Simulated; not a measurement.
# Pd(100) / 4.5 Å / 7 layers Rh(100) / 4.5 Å / Pd(100): current against voltage, part 2 of 2

Aim: the current through Pd(100) / 4.5 Å / 7 layers Rh(100) / 4.5 Å / Pd(100) against voltage, with the density solved under bias.

unnamed code; plane-wave DFT, PBE, PAW files; density and current solved under bias between two reservoirs (Landauer), atoms on ideal sites; PAW set soft_1.

So far. Step 2 (With a voltage probe of 100 meV): The biased cycles converged, and the potential of a lead differs from one period to the next by at most 41 meV, within some hundredths of an eV as wanted.

### Step 3. Coherent transport alone

The probe is taken away, which leaves coherent transport: elastic scattering and the film's resonances stay, the loss of phase and energy in the film goes, and states bound in the film are filled by rule, by the side they lie on.

File input.yaml:

```yaml
crystal:
  lattice:
    - [2.7505039575, 0.0, 0.0]
    - [0.0, 2.7505039575, 0.0]
    - [0.0, 0.0, 80.5839629381]
  atoms:
    - { symbol: Pd, position: [0.0, 0.0, 0.086865919] }
    - { symbol: Pd, position: [0.5, 0.5, 0.1110009942] }
    - { symbol: Pd, position: [0.0, 0.0, 0.1351360693] }
    - { symbol: Pd, position: [0.5, 0.5, 0.1592711444] }
    - { symbol: Pd, position: [0.0, 0.0, 0.1834062196] }
    - { symbol: Pd, position: [0.5, 0.5, 0.2075412947] }
    - { symbol: Pd, position: [0.0, 0.0, 0.2316763698] }
    - { symbol: Pd, position: [0.5, 0.5, 0.255811445] }
    - { symbol: Pd, position: [0.0, 0.0, 0.2799465201] }
    - { symbol: Pd, position: [0.5, 0.5, 0.3040815952] }
    - { symbol: Pd, position: [0.0, 0.0, 0.3282166704] }
    - { symbol: Pd, position: [0.5, 0.5, 0.3523517455] }
    - { symbol: Pd, position: [0.0, 0.0, 0.3764868206] }
    - { symbol: Rh, position: [0.5, 0.5, 0.4323291971] }
    - { symbol: Rh, position: [0.0, 0.0, 0.4548861314] }
    - { symbol: Rh, position: [0.5, 0.5, 0.4774430657] }
    - { symbol: Rh, position: [0.0, 0.0, 0.5] }
    - { symbol: Rh, position: [0.5, 0.5, 0.5225569343] }
    - { symbol: Rh, position: [0.0, 0.0, 0.5451138686] }
    - { symbol: Rh, position: [0.5, 0.5, 0.5676708029] }
    - { symbol: Pd, position: [0.0, 0.0, 0.6235131794] }
    - { symbol: Pd, position: [0.5, 0.5, 0.6476482545] }
    - { symbol: Pd, position: [0.0, 0.0, 0.6717833296] }
    - { symbol: Pd, position: [0.5, 0.5, 0.6959184048] }
    - { symbol: Pd, position: [0.0, 0.0, 0.7200534799] }
    - { symbol: Pd, position: [0.5, 0.5, 0.744188555] }
    - { symbol: Pd, position: [0.0, 0.0, 0.7683236302] }
    - { symbol: Pd, position: [0.5, 0.5, 0.7924587053] }
    - { symbol: Pd, position: [0.0, 0.0, 0.8165937804] }
    - { symbol: Pd, position: [0.5, 0.5, 0.8407288556] }
    - { symbol: Pd, position: [0.0, 0.0, 0.8648639307] }
    - { symbol: Pd, position: [0.5, 0.5, 0.8889990058] }
    - { symbol: Pd, position: [0.0, 0.0, 0.913134081] }
kpoints:
  mp_grid: { grid: [7, 7, 1] }
hamiltonian:
  xc: pbe
  pseudopotentials: { kind: paw, paw: { folder: soft_1 } }
scf:
  occupations: { method: fermi_dirac, width: 0.1 }
  max_iter: 80
output:
  current_voltage:
    leads: [[5, 7], [25, 27]]
    bias: [0.5]
    kmesh: [14, 14]
    de: 0.036
    electrode_ends: [12, 20]
  write_potential: true
  write_density: true
  volumetric_format: npy
```

Run with:

```console
$ dft run input.yaml --threads 4 --pin off --max-ram 15360MiB --backend cpu --events-out ev --progress --plain --runs-dir out
```

Numbers of over 12 decimals in the logs are rounded to 6 here.

Output:

```text
[...]
Crystal: 33 atoms, lattice volume = 609.640 Å³
Basis set: ecut = 420 eV, 12169 PW (Γ)
Bands: 353, of which v1, the nominal top of the filled ones, is band 294 counted from 1 (293 counted from 0)
Symmetry: 16 space group operations
[...]
k-points: 10 of 49
[...]
SCF iter   1: F=—  HF=-226173.690701 eV  |F-HF|=—  |Δ(HF+E_count)|=         —  Δρ=1.97e-1  dr2=1.88e4  ethr=3.10e-3  ⟨swp⟩=5.9  Hψ=13878  notcnv=0  defer=129
[...]
SCF iter  17: F=-226112.010052 eV  HF=-226112.010052 eV  |F-HF|=4.11e-8  |Δ(HF+E_count)|=   5.94e-9  Δρ=1.55e-6  dr2=4.34e-8  ethr=1.70e-11  ⟨swp⟩=12.7  Hψ=12532  notcnv=0
SCF 1 converged in 17 iterations: F = -226112.010052 eV  dr2 = 4.34e-8
[...]
bias +0 V, iteration  1: dr2 4.99e-1 eV, mean Fermi level 14.8337 eV
bias +0 V, iteration  2: dr2 2.57e-2 eV, mean Fermi level 14.8323 eV
bias +0 V, iteration  3: dr2 7.10e-3 eV, mean Fermi level 14.8338 eV
bias +0 V, iteration  4: dr2 9.69e-4 eV, mean Fermi level 14.8333 eV
bias +0 V, iteration  5: dr2 2.68e-4 eV, mean Fermi level 14.8336 eV
bias +0 V, iteration  6: dr2 1.62e-5 eV, mean Fermi level 14.8337 eV
bias +0 V, iteration  7: dr2 5.24e-6 eV, mean Fermi level 14.8336 eV
bias +0 V, iteration  8: dr2 7.73e-7 eV, mean Fermi level 14.8336 eV
bias +0 V, iteration  9: dr2 1.55e-7 eV, mean Fermi level 14.8336 eV
bias +0 V, iteration 10: dr2 3.08e-8 eV, mean Fermi level 14.8336 eV
bias +0.5 V, iteration  1: dr2 4.00e3 eV, mean Fermi level 14.8899 eV
bias +0.5 V, iteration  2: dr2 9.33e2 eV, mean Fermi level 14.8308 eV
bias +0.5 V, iteration  3: dr2 1.52e1 eV, mean Fermi level 14.8317 eV
bias +0.5 V, iteration  4: dr2 5.62e0 eV, mean Fermi level 14.8266 eV
bias +0.5 V, iteration  5: dr2 4.02e-1 eV, mean Fermi level 14.8238 eV
bias +0.5 V, iteration  6: dr2 3.28e-1 eV, mean Fermi level 14.8243 eV
bias +0.5 V, iteration  7: dr2 4.18e-2 eV, mean Fermi level 14.8247 eV
bias +0.5 V, iteration  8: dr2 3.46e-3 eV, mean Fermi level 14.8249 eV
bias +0.5 V, iteration  9: dr2 1.23e-3 eV, mean Fermi level 14.8244 eV
bias +0.5 V, iteration 10: dr2 1.09e-4 eV, mean Fermi level 14.8243 eV
bias +0.5 V, iteration 11: dr2 7.58e-6 eV, mean Fermi level 14.8245 eV
bias +0.5 V, iteration 12: dr2 5.01e-6 eV, mean Fermi level 14.8245 eV
bias +0.5 V, iteration 13: dr2 3.52e-6 eV, mean Fermi level 14.8245 eV
bias +0.5 V, iteration 14: dr2 3.12e-7 eV, mean Fermi level 14.8245 eV
bias +0.5 V, iteration 15: dr2 3.69e-7 eV, mean Fermi level 14.8245 eV
bias +0.5 V, iteration 16: dr2 4.25e-8 eV, mean Fermi level 14.8245 eV
transmission: 245 of 2448 steps passed
transmission: 490 of 2448 steps passed
[...]
transmission: 2448 of 2448 steps passed
[...]
SCF converged after 17 iterations
Free energy (F): -226112.010052 eV
[...]
Internal energy: -226110.023409 eV  (E = F + TS)
E sigma→0 (E₀):  -226111.016731 eV
Entropy (-TS):   -1.986643 eV (-60.201 meV/atom)
Fermi energy:    14.830542 eV
[...]
--- Band table (eV; the first three rows and the last of 10) ---
  k-point 0: bands = [... 290 lower, 14.4991, 14.4991, 14.5882, 14.6052, 14.6052, 14.6940, 14.6940, 14.7441, ... 55 higher]
  k-point 1: bands = [... 290 lower, 14.2691, 14.2987, 14.4275, 14.4275, 14.5029, 14.5029, 14.5282, 14.5940, ... 55 higher]
  k-point 2: bands = [... 290 lower, 14.4239, 14.4408, 14.5644, 14.5644, 14.6159, 14.6159, 14.6221, 14.6952, ... 55 higher]
  k-point 9: bands = [... 290 lower, 15.2127, 15.2546, 15.2597, 15.2986, 15.4844, 15.7632, 15.9402, 17.2711, ... 55 higher]
--- Current–voltage curve ---
[...]
electrodes : end at 30.34 and 50.25 Å
  density    : 391 bands, filled at a thermal energy of 1.000e-1 eV; current at 300 K
[...]
At 0 V the conductance is 8.1103e-6 S, 1.0720e14 S/m².
  At 0.5 V, more electrons lie in bound states, which couple to no lead and are filled by their side, than have moved since 0 V: before a thin film that holds them the field can be low. See output.current_voltage.electrode_ends.
```

The job ended after 18 min (4 threads of Arm Neoverse V1, shared host; peak memory 6.4 GiB).

This step gave:

| Property | Result |
| --- | --- |
| conductance at 0 V | 1.07e14 S/m² |
| conductance at 0 V per cell | 0.1047 G₀ |
| current at 0.5 V | 3.86e-6 A |
| voltage drop at 0.5 V | 0.4895 V |
| I/V at the lowest positive bias, per cell | 0.09958 G₀ |

Cell area 7.565 Å². Table of current through one cell, I by bias:

| bias (V) | current through one cell, I (μA) |
| --- | --- |
| 0.000 | 0 |
| 0.500 | 3.86 |

Curves for up to five of the biases; the window between the two Fermi levels is ±V/2. Transmission per spin, zone mean against energy, zero at the mean Fermi level; read off at these points:

| energy (eV) | 0 V | 0.5 V |
| --- | --- | --- |
| -0.540 | - | 0.145 |
| -0.504 | - | 0.117 |
| -0.468 | - | 0.109 |
| -0.432 | - | 0.118 |
| -0.396 | - | 0.118 |
| -0.360 | - | 0.124 |
| -0.324 | - | 0.133 |
| -0.288 | 0.0763 | 0.127 |
| -0.252 | 0.110 | 0.0844 |
| -0.216 | 0.186 | 0.0986 |
| -0.180 | 0.177 | 0.124 |
| -0.144 | 0.106 | 0.155 |
| -0.108 | 0.0480 | 0.0978 |
| -0.072 | 0.128 | 0.0488 |
| -0.036 | 0.122 | 0.0541 |
| 0.000 | 0.106 | 0.115 |
| 0.036 | 0.104 | 0.112 |
| 0.072 | 0.113 | 0.115 |
| 0.108 | 0.0785 | 0.118 |
| 0.144 | 0.0735 | 0.101 |
| 0.180 | 0.0802 | 0.0736 |
| 0.216 | 0.105 | 0.106 |
| 0.252 | 0.151 | 0.0882 |
| 0.288 | 0.163 | 0.117 |
| 0.324 | - | 0.194 |
| 0.360 | - | 0.145 |
| 0.396 | - | 0.101 |
| 0.432 | - | 0.0763 |
| 0.468 | - | 0.118 |
| 0.504 | - | 0.0467 |
| 0.540 | - | 0.0688 |

Table of open channels of the leads at 0 V, zone mean by energy, zero at the Fermi level:

| energy (eV) | channels left | channels right |
| --- | --- | --- |
| -0.288 | 2.24 | 2.24 |
| -0.252 | 2.27 | 2.27 |
| -0.216 | 2.51 | 2.51 |
| -0.180 | 2.41 | 2.41 |
| -0.144 | 2.37 | 2.37 |
| -0.108 | 2.24 | 2.24 |
| -0.072 | 2.10 | 2.10 |
| -0.036 | 1.82 | 1.82 |
| 0.000 | 1.47 | 1.47 |
| 0.036 | 1.19 | 1.19 |
| 0.072 | 1.07 | 1.07 |
| 0.108 | 1.01 | 1.01 |
| 0.144 | 1.05 | 1.05 |
| 0.180 | 1.05 | 1.05 |
| 0.216 | 0.781 | 0.781 |
| 0.252 | 0.801 | 0.801 |
| 0.288 | 0.658 | 0.658 |

The Hartree potential energy less that at 0 V, planar mean, 0.5 V by z:

| z (Å) | Hartree potential energy less that at 0 V, planar mean, 0.5 V (eV) |
| --- | --- |
| 0 | -0.0071 |
| 5 | 0.216 |
| 10 | 0.240 |
| 15 | 0.239 |
| 20 | 0.234 |
| 25 | 0.236 |
| 30 | 0.232 |
| 35 | 0.0493 |
| 40 | 0.0361 |
| 45 | 0.00298 |
| 50 | -0.253 |
| 55 | -0.253 |
| 60 | -0.257 |
| 65 | -0.254 |
| 70 | -0.259 |
| 75 | -0.250 |
| 80 | -0.0337 |

The conductance at 0 V is 1.1e14 S/m², 14 % over the 9.4e13 S/m² of the last finished run.

### Step 4. What came out

```json
{
 "conductance at 0 V, with the probe": "9.4e13 S/m²",
 "current density at 0.5 V, with the probe": "5.01e13 A/m²",
 "voltage drop at 0.5 V, with the probe": "0.488 V"
}
```

In words: With the voltage probe the junction passes 5.0e13 A/m² at 0.5 V and has a conductance of 9.4e13 S/m² at 0 V. With 0.092 G0 per surface cell the junction lies between tunnelling and contact. 97.7 % of the bias falls between the cuts in the two leads at 0.5 V, the rest at the reservoirs. On every other k-point the current with the probe differs by up to 8.9 % (at 0.5 V), a sign, though no proof, that the mesh serves. On every other k-point the current without the probe differs by up to 14 % (at 0.5 V), so the mesh isn't converged. With the voltage probe the current at 0.5 V is 0.982 times that of coherent transport alone, a difference no larger than the currents' own change on the half mesh. Rh(100) is stretched by 2.3 % in plane to fit Pd(100), at its own atomic volume.

[Logs are printed without paths, hosts, clocks, repeated set-up lines and the standing remarks that a program may print on its own settings, such as how far it seeks lower states.]

[Hosts, paths, dates, database ids (printed as entryN), source tags and the programs' standing remarks are cut or masked in the printed files.]
